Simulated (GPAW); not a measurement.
**Work function of 2H-MoOS monolayer at several levels**

How far do functional and basis move the work function of 2H-MoOS monolayer? Where a layer proves gapped, the work function hangs on where the smearing puts the Fermi level, and the band edges take its place.

Main program and level: GPAW 26.7.0; GPAW, PAW setups; layer in a repeated cell with vacuum, relaxation of atoms and in-plane cell, in the first sound run; inputs show where later runs differ.

**1. The starting structure**

The cell holds 3 atoms: 1 S, 1 Mo and 1 O. Its edges and angles: a = 3.004 Å, b = 3.004 Å, c = 20.862 Å, α = 90.0°, β = 90.0°, γ = 120.0°. Vacuum lies along c.

**2. Relaxation**

The atoms are relaxed first, since the surface dipole, and with it the work function, follows the positions of the outer layers.

Contents of run.py:

```python
import json
import numpy as np
from ase import Atoms
from ase.filters import FrechetCellFilter
from ase.optimize import BFGS
from gpaw import GPAW, PW

slab = Atoms(
    ['S', 'Mo', 'O'],
    positions=[
        [-0.00000, 1.73427, 9.00000],
        [0.00000, 0.00000, 10.73903],
        [-0.00000, 1.73427, 11.86182]],
    cell=[[3.00385, 0.0, 0.0], [-1.50193, 2.60141, 0.0], [0.0, 0.0, 20.8618]],
    pbc=[True, True, True])

slab.calc = GPAW(mode=PW(600), xc='PBE', kpts={'size': (12, 12, 1), 'gamma': True},
                 occupations={'name': 'fermi-dirac', 'width': 0.05}, nbands='160%',
                 convergence={'density': 1e-05}, maxiter=200,
                 symmetry={'tolerance': 1e-3}, txt='slab.txt')
result = {}
# The in-plane cell is free; stress needs a cell that repeats along all three vectors
path = []
opt = BFGS(FrechetCellFilter(slab, mask=[1, 1, 0, 0, 0, 1]), maxstep=0.2)
opt.attach(lambda: path.append((slab.get_potential_energy(), slab.positions.tolist(), slab.get_forces().tolist())))
result['relaxed'] = bool(opt.run(fmax=0.02, steps=45))
result['path'] = path
result['cell'] = slab.cell.tolist()
print('in-plane lattice', slab.cell.cellpar().round(4)[[0, 1, 5]])
energy = slab.get_potential_energy()
fermi = slab.calc.get_fermi_level()
v = slab.calc.get_electrostatic_potential().mean((0, 1)) - fermi
n = slab.calc.get_pseudo_density().mean((0, 1))
L = slab.cell[2, 2]
z = np.arange(len(v)) * L / len(v)
low, high = slab.positions[:, 2].min(), slab.positions[:, 2].max()
below, above = np.interp([low - 6.8, high + 6.8], z, v)
slopes = [np.interp(x, z, np.gradient(v, z)) for x in (low - 6.8, high + 6.8)]
eps = np.array([[slab.calc.get_eigenvalues(k, s) for k in range(len(slab.calc.get_ibz_k_points()))]
                for s in range(slab.calc.get_number_of_spins())]) - fermi
top, bottom = eps[eps < 0].max(), eps[eps > 0].min()
dipole = slab.get_dipole_moment()[2]
print(f'energy {energy:.4f} eV, Fermi level {fermi:.4f} eV, dipole {dipole:.5f} e A')
print(f'potential 6.8 A off the faces, from the Fermi level: lower {below:.4f} eV, upper {above:.4f} eV')
print(f'slope of the potential there: lower {slopes[0]:.5f}, upper {slopes[1]:.5f} eV/A')
print(f'nearest levels on the mesh: {top:.4f} and {bottom:.4f} eV')
print('magnetic moment', round(slab.get_magnetic_moment(), 3))
result.update(energy=energy, fermi=fermi, dipole=dipole, below=below, above=above, slopes=slopes, edges=[top, bottom],
              z=z.tolist(), v=v.tolist(), n=n.tolist(), positions=slab.positions.tolist(),
              forces=slab.get_forces(apply_constraint=False).tolist(), moments=slab.get_magnetic_moments().tolist())
json.dump(result, open('result.json', 'w'))
```

Launch:

```sh
> OMP_NUM_THREADS=1 OPENBLAS_NUM_THREADS=1 python run.py
```

Output:

```text
Step          Energy          fmax
BFGS:    0      -24.296398        2.016841
BFGS:    1      -24.374424        0.971182
BFGS:    2      -24.396232        0.396752
BFGS:    3      -24.398533        0.219875
BFGS:    4      -24.398785        0.007255
in-plane lattice [  2.9827   2.9827 120.0001]
energy -24.3988 eV, Fermi level -1.4816 eV, dipole -0.09815 e A
potential 6.8 A off the faces, from the Fermi level: lower 5.0017 eV, upper 5.4955 eV
slope of the potential there: lower -0.11044, upper -0.11040 eV/A
nearest levels on the mesh: -0.5802 and 0.5991 eV
magnetic moment 0.0
```

The job ended after 3 min (1 thread of Intel Xeon Platinum 8375C at 2.90GHz (Ice Lake), shared host; peak memory 0.31 GiB).

This run has no spin polarisation, although Mo can carry a moment.

This step gave:

```
dipole along the normal                    : -0.09815 e·Å
levels nearest the Fermi level on the mesh : -0.5802, 0.5991 eV from the Fermi level
```

Electrostatic potential energy of an electron (without an applied field's), less the Fermi level, planar mean against z:

z (Å), electrostatic potential energy of an electron (without an applied field's), less the Fermi level, planar mean (eV) and a bar from the least value:
```
      0.0        5.3 #############################
      0.5        5.2 #############################
      1.0        5.1 #############################
      1.5        5.1 #############################
      2.0        5.0 #############################
      2.5        5.0 #############################
      3.0        4.9 #############################
      3.5        4.9 #############################
      4.0        4.8 #############################
      4.5        4.8 #############################
      5.0        4.7 #############################
      5.5        4.6 #############################
      6.0        4.6 #############################
      6.5        4.5 #############################
      7.0        4.4 ############################
      7.5        4.0 ############################
      8.0        2.4 ##########################
      8.5       -5.2 ###################
      9.0      -22.4 ##
      9.5      -10.8 #############
     10.0       -9.1 ###############
     10.5      -24.4 
     11.0      -20.8 ###
     11.5       -9.7 ##############
     12.0       -8.1 ################
     12.5        3.7 ############################
     13.0        5.7 ##############################
     13.5        6.0 ##############################
     14.0        6.0 ##############################
     14.5        6.0 ##############################
     15.0        5.9 ##############################
     15.5        5.8 ##############################
     16.0        5.8 ##############################
     16.5        5.7 ##############################
     17.0        5.7 ##############################
     17.5        5.6 ##############################
     18.0        5.6 ##############################
     18.5        5.5 ##############################
     19.0        5.5 #############################
     19.5        5.4 #############################
     20.0        5.3 #############################
     20.5        5.3 #############################
```

Pseudo valence density, planar mean against z:

z (Å), pseudo valence density, planar mean (e/Å³) and a bar:
```
        5       0.00 
        6       0.00 
        7       0.00 
        8       0.11 ###
        9       0.44 ##########
       10       0.57 ##############
       11       1.25 ##############################
       12       0.86 #####################
       13       0.03 #
       14       0.00 
       15       0.00
```

The relaxation lowered the energy of the cell by 0.102 eV (energies extrapolated to zero smearing; the optimiser's log prints free energies). The largest force left on a free atom is 0.0059 eV/Å.

**3. Plane waves, PBE**

The work function is the vacuum plateau of the electrostatic potential less the Fermi level; a dipole layer lets the two faces have plateaus of their own.

This step: GPAW, PAW setups; slab in vacuum (GPAW 26.7.0).

The cell differs from the one that the last finished run ended in (c 20.862 → 20.789 Å).

run.py: that of step 2 with these lines changed.

```diff
@@ -3,4 +3,2 @@
 from ase import Atoms
-from ase.filters import FrechetCellFilter
-from ase.optimize import BFGS
 from gpaw import GPAW, PW
@@ -10,21 +8,14 @@
     positions=[
-        [-0.00000, 1.73427, 9.00000],
-        [0.00000, 0.00000, 10.73903],
-        [-0.00000, 1.73427, 11.86182]],
-    cell=[[3.00385, 0.0, 0.0], [-1.50193, 2.60141, 0.0], [0.0, 0.0, 20.8618]],
-    pbc=[True, True, True])
+        [-0.00000, 1.72208, 9.00000],
+        [0.00000, -0.00000, 10.63589],
+        [-0.00000, 1.72208, 11.78889]],
+    cell=[[2.98274, -0.0, 0.0], [-1.49137, 2.58313, 0.0], [0.0, 0.0, 20.7889]],
+    pbc=[True, True, False])
 
-slab.calc = GPAW(mode=PW(600), xc='PBE', kpts={'size': (12, 12, 1), 'gamma': True},
+slab.calc = GPAW(mode=PW(500), xc='PBE', kpts={'size': (12, 12, 1), 'gamma': True},
                  occupations={'name': 'fermi-dirac', 'width': 0.05}, nbands='160%',
                  convergence={'density': 1e-05}, maxiter=200,
+                 poissonsolver={'dipolelayer': 'xy'},
                  symmetry={'tolerance': 1e-3}, txt='slab.txt')
 result = {}
-# The in-plane cell is free; stress needs a cell that repeats along all three vectors
-path = []
-opt = BFGS(FrechetCellFilter(slab, mask=[1, 1, 0, 0, 0, 1]), maxstep=0.2)
-opt.attach(lambda: path.append((slab.get_potential_energy(), slab.positions.tolist(), slab.get_forces().tolist())))
-result['relaxed'] = bool(opt.run(fmax=0.02, steps=45))
-result['path'] = path
-result['cell'] = slab.cell.tolist()
-print('in-plane lattice', slab.cell.cellpar().round(4)[[0, 1, 5]])
 energy = slab.get_potential_energy()
```

Output:

```text
energy -24.0488 eV, Fermi level -1.4852 eV, dipole -0.07760 e A
potential 6.8 A off the faces, from the Fermi level: lower 4.3630 eV, upper 6.1825 eV
slope of the potential there: lower -0.00074, upper 0.00055 eV/A
nearest levels on the mesh: -0.5777 and 0.5958 eV
magnetic moment 0.0
```

Wall time 27 s (1 thread); peak memory 0.21 GiB.

This step gave:

* dipole along the normal: -0.07760 e·Å
* levels nearest the Fermi level on the mesh: -0.5777, 0.5958 eV from the Fermi level
* upper work function: 6.183 eV
* lower work function: 4.363 eV
* upper ionisation energy: 6.760 eV

Table of electrostatic potential energy of an electron (without an applied field's), less the Fermi level, planar mean by z:

```tsv
z (Å)	electrostatic potential energy of an electron (without an applied field's), less the Fermi level, planar mean (eV)
0.0	5.27
0.5	4.36
1.0	4.36
1.5	4.36
2.0	4.36
2.5	4.36
3.0	4.36
3.5	4.36
4.0	4.36
4.5	4.36
5.0	4.36
5.5	4.36
6.0	4.36
6.5	4.34
7.0	4.26
7.5	3.86
8.0	1.89
8.5	-6.90
9.0	-22.8
9.5	-9.46
10.0	-10.4
10.5	-25.7
11.0	-18.9
11.5	-9.99
12.0	-6.07
12.5	4.23
13.0	5.89
13.5	6.13
14.0	6.17
14.5	6.18
15.0	6.18
15.5	6.18
16.0	6.18
16.5	6.18
17.0	6.18
17.5	6.18
18.0	6.18
18.5	6.18
19.0	6.18
19.5	6.18
20.0	6.18
20.5	5.97
```

Table of pseudo valence density, planar mean by z:

```tsv
z (Å)	pseudo valence density, planar mean (e/Å³)
5	1.2e-5
6	2.5e-4
7	0.00589
8	0.137
9	0.448
10	0.589
11	1.11
12	0.776
13	0.0241
14	5.7e-4
15	1.9e-5
```

The layer is gapped, so the Fermi level lies somewhere inside the gap, set by smearing and numerics, and these work functions are no property of the material; the band edges below the vacuum level are. The potential is flat to 7.4e-4 eV/Å where it is read, so the vacuum is wide enough.

**4. Self-consistent run: xc = "vdW-DF2"**

The same geometry under vdW-DF2, to see how far the functional moves the levels against the vacuum (the van der Waals functionals take revPBE setups).

run.py: that of step 3 with these lines changed.

```diff
@@ -14,3 +14,3 @@
 
-slab.calc = GPAW(mode=PW(500), xc='PBE', kpts={'size': (12, 12, 1), 'gamma': True},
+slab.calc = GPAW(mode=PW(500), xc='vdW-DF2', kpts={'size': (12, 12, 1), 'gamma': True},
                  occupations={'name': 'fermi-dirac', 'width': 0.05}, nbands='160%',
```

Output:

```text
energy -143.8097 eV, Fermi level -1.8690 eV, dipole -0.08350 e A
potential 6.8 A off the faces, from the Fermi level: lower 4.7811 eV, upper 6.7391 eV
slope of the potential there: lower -0.00073, upper 0.00055 eV/A
nearest levels on the mesh: -0.5906 and 0.6021 eV
magnetic moment 0.0
```

The job ended after 46 s (1 thread; peak memory 0.36 GiB).

This step gave:

```
dipole along the normal                    : -0.08350 e·Å
levels nearest the Fermi level on the mesh : -0.5906, 0.6021 eV from the Fermi level
upper work function                        : 6.739 eV
lower work function                        : 4.781 eV
upper ionisation energy                    : 7.330 eV
```

Electrostatic potential energy of an electron (without an applied field's), less the Fermi level, planar mean against z:

z (Å), electrostatic potential energy of an electron (without an applied field's), less the Fermi level, planar mean (eV) and a bar from the least value:
```
      0.0        5.8 #############################
      0.5        4.8 ############################
      1.0        4.8 ############################
      1.5        4.8 ############################
      2.0        4.8 ############################
      2.5        4.8 ############################
      3.0        4.8 ############################
      3.5        4.8 ############################
      4.0        4.8 ############################
      4.5        4.8 ############################
      5.0        4.8 ############################
      5.5        4.8 ############################
      6.0        4.8 ############################
      6.5        4.7 ############################
      7.0        4.6 ############################
      7.5        4.2 ############################
      8.0        2.1 ##########################
      8.5       -6.8 ##################
      9.0      -22.8 ###
      9.5       -9.5 ###############
     10.0      -10.6 ##############
     10.5      -25.9 
     11.0      -19.0 ######
     11.5       -9.9 ###############
     12.0       -5.8 ##################
     12.5        4.6 ############################
     13.0        6.4 ##############################
     13.5        6.7 ##############################
     14.0        6.7 ##############################
     14.5        6.7 ##############################
     15.0        6.7 ##############################
     15.5        6.7 ##############################
     16.0        6.7 ##############################
     16.5        6.7 ##############################
     17.0        6.7 ##############################
     17.5        6.7 ##############################
     18.0        6.7 ##############################
     18.5        6.7 ##############################
     19.0        6.7 ##############################
     19.5        6.7 ##############################
     20.0        6.7 ##############################
     20.5        6.5 ##############################
```

The pseudo valence density, planar mean by z:

z (Å), pseudo valence density, planar mean (e/Å³) and a bar:
```
      5.5       0.00 
      6.0       0.00 
      6.5       0.00 
      7.0       0.01 
      7.5       0.03 #
      8.0       0.14 ###
      8.5       0.40 #######
      9.0       0.45 ########
      9.5       0.56 ##########
     10.0       0.58 ###########
     10.5       1.62 ##############################
     11.0       1.10 ####################
     11.5       0.85 ################
     12.0       0.78 ##############
     12.5       0.16 ###
     13.0       0.03 
     13.5       0.00 
     14.0       0.00 
     14.5       0.00
```

Force by atom:

```tsv
atom	x (eV/Å)	y (eV/Å)	z (eV/Å)	size
S1	0.00	0.00	-0.96	0.96
Mo2	0.00	0.00	0.34	0.34
O3	0.00	0.00	1.07	1.07
```

The highest filled level lies 0.591 eV under the Fermi level, so the ionisation energy from the upper face is 6.739 + 0.591 = 7.330 eV, against 6.760 eV in the base run.

**5. Self-consistent run: xc = "RPBE"**

The same geometry under RPBE, to see how far the functional moves the levels against the vacuum.

run.py: that of step 4 with these lines changed.

```diff
@@ -14,3 +14,3 @@
 
-slab.calc = GPAW(mode=PW(500), xc='vdW-DF2', kpts={'size': (12, 12, 1), 'gamma': True},
+slab.calc = GPAW(mode=PW(500), xc='RPBE', kpts={'size': (12, 12, 1), 'gamma': True},
                  occupations={'name': 'fermi-dirac', 'width': 0.05}, nbands='160%',
```

Output:

```text
energy -22.7577 eV, Fermi level -1.3776 eV, dipole -0.07609 e A
potential 6.8 A off the faces, from the Fermi level: lower 4.2670 eV, upper 6.0509 eV
slope of the potential there: lower -0.00073, upper 0.00054 eV/A
nearest levels on the mesh: -0.5784 and 0.5966 eV
magnetic moment 0.0
```

The job ended after 25 s (1 thread; peak memory 0.21 GiB).

This step gave:

- dipole along the normal: -0.07609 e·Å
- levels nearest the Fermi level on the mesh: -0.5784, 0.5966 eV from the Fermi level
- upper work function: 6.051 eV
- lower work function: 4.267 eV
- upper ionisation energy: 6.629 eV

Table of electrostatic potential energy of an electron (without an applied field's), less the Fermi level, planar mean by z:

```tsv
z (Å)	electrostatic potential energy of an electron (without an applied field's), less the Fermi level, planar mean (eV)
0.0	5.16
0.5	4.27
1.0	4.27
1.5	4.27
2.0	4.27
2.5	4.27
3.0	4.27
3.5	4.27
4.0	4.27
4.5	4.27
5.0	4.27
5.5	4.26
6.0	4.26
6.5	4.24
7.0	4.16
7.5	3.76
8.0	1.81
8.5	-6.98
9.0	-22.9
9.5	-9.54
10.0	-10.4
10.5	-25.8
11.0	-18.9
11.5	-10.1
12.0	-6.19
12.5	4.10
13.0	5.75
13.5	6.00
14.0	6.04
14.5	6.05
15.0	6.05
15.5	6.05
16.0	6.05
16.5	6.05
17.0	6.05
17.5	6.05
18.0	6.05
18.5	6.05
19.0	6.05
19.5	6.05
20.0	6.05
20.5	5.85
```

The highest filled level lies 0.578 eV under the Fermi level, so the ionisation energy from the upper face is 6.051 + 0.578 = 6.629 eV, against 6.760 eV in the base run.

**6. OptPBE vdW: xc = "optPBE-vdW"**

The same geometry under optPBE-vdW, to see how far the functional moves the levels against the vacuum (the van der Waals functionals take revPBE setups).

run.py: that of step 5 with these lines changed.

```diff
@@ -14,3 +14,3 @@
 
-slab.calc = GPAW(mode=PW(500), xc='RPBE', kpts={'size': (12, 12, 1), 'gamma': True},
+slab.calc = GPAW(mode=PW(500), xc='optPBE-vdW', kpts={'size': (12, 12, 1), 'gamma': True},
                  occupations={'name': 'fermi-dirac', 'width': 0.05}, nbands='160%',
```

Output:

```text
energy -45.1812 eV, Fermi level -1.7220 eV, dipole -0.07993 e A
potential 6.8 A off the faces, from the Fermi level: lower 4.6175 eV, upper 6.4916 eV
slope of the potential there: lower -0.00076, upper 0.00056 eV/A
nearest levels on the mesh: -0.5820 and 0.5969 eV
magnetic moment 0.0
```

It took 42 s on 1 thread; peak memory 0.36 GiB.

This step gave:

* dipole along the normal: -0.07993 e·Å
* levels nearest the Fermi level on the mesh: -0.5820, 0.5969 eV from the Fermi level
* upper work function: 6.492 eV
* lower work function: 4.618 eV
* upper ionisation energy: 7.074 eV

Table of electrostatic potential energy of an electron (without an applied field's), less the Fermi level, planar mean by z:

```tsv
z (Å)	electrostatic potential energy of an electron (without an applied field's), less the Fermi level, planar mean (eV)
0.0	5.55
0.5	4.62
1.0	4.62
1.5	4.62
2.0	4.62
2.5	4.62
3.0	4.62
3.5	4.62
4.0	4.62
4.5	4.62
5.0	4.62
5.5	4.61
6.0	4.61
6.5	4.59
7.0	4.49
7.5	4.06
8.0	2.04
8.5	-6.81
9.0	-22.8
9.5	-9.42
10.0	-10.4
10.5	-25.6
11.0	-18.8
11.5	-9.87
12.0	-5.89
12.5	4.47
13.0	6.17
13.5	6.43
14.0	6.48
14.5	6.49
15.0	6.49
15.5	6.49
16.0	6.49
16.5	6.49
17.0	6.49
17.5	6.49
18.0	6.49
18.5	6.49
19.0	6.49
19.5	6.49
20.0	6.49
20.5	6.28
```

The highest filled level lies 0.582 eV under the Fermi level, so the ionisation energy from the upper face is 6.492 + 0.582 = 7.074 eV, against 6.760 eV in the base run.

**7. Self-consistent run: xc = "revPBE"**

The same geometry under revPBE, to see how far the functional moves the levels against the vacuum.

run.py: that of step 6 with these lines changed.

```diff
@@ -14,3 +14,3 @@
 
-slab.calc = GPAW(mode=PW(500), xc='optPBE-vdW', kpts={'size': (12, 12, 1), 'gamma': True},
+slab.calc = GPAW(mode=PW(500), xc='revPBE', kpts={'size': (12, 12, 1), 'gamma': True},
                  occupations={'name': 'fermi-dirac', 'width': 0.05}, nbands='160%',
```

Output:

```text
energy -22.9644 eV, Fermi level -1.3825 eV, dipole -0.07627 e A
potential 6.8 A off the faces, from the Fermi level: lower 4.2645 eV, upper 6.0526 eV
slope of the potential there: lower -0.00074, upper 0.00054 eV/A
nearest levels on the mesh: -0.5761 and 0.5949 eV
magnetic moment 0.0
```

Wall time 30 s (1 thread); peak memory 0.21 GiB.

Numbers from this step:

```
dipole along the normal                    : -0.07627 e·Å
levels nearest the Fermi level on the mesh : -0.5761, 0.5949 eV from the Fermi level
upper work function                        : 6.053 eV
lower work function                        : 4.265 eV
upper ionisation energy                    : 6.629 eV
```

The highest filled level lies 0.576 eV under the Fermi level, so the ionisation energy from the upper face is 6.053 + 0.576 = 6.629 eV, against 6.760 eV in the base run.

(Part 1 of 2 ends here.)

[Logs are printed without paths, hosts, clocks, repeated set-up lines and the standing remarks that a program may print on its own settings, such as how far it seeks lower states.]

[Hosts, paths, dates, database ids (printed as entryN), source tags and the programs' standing remarks are cut or masked in the printed files.]
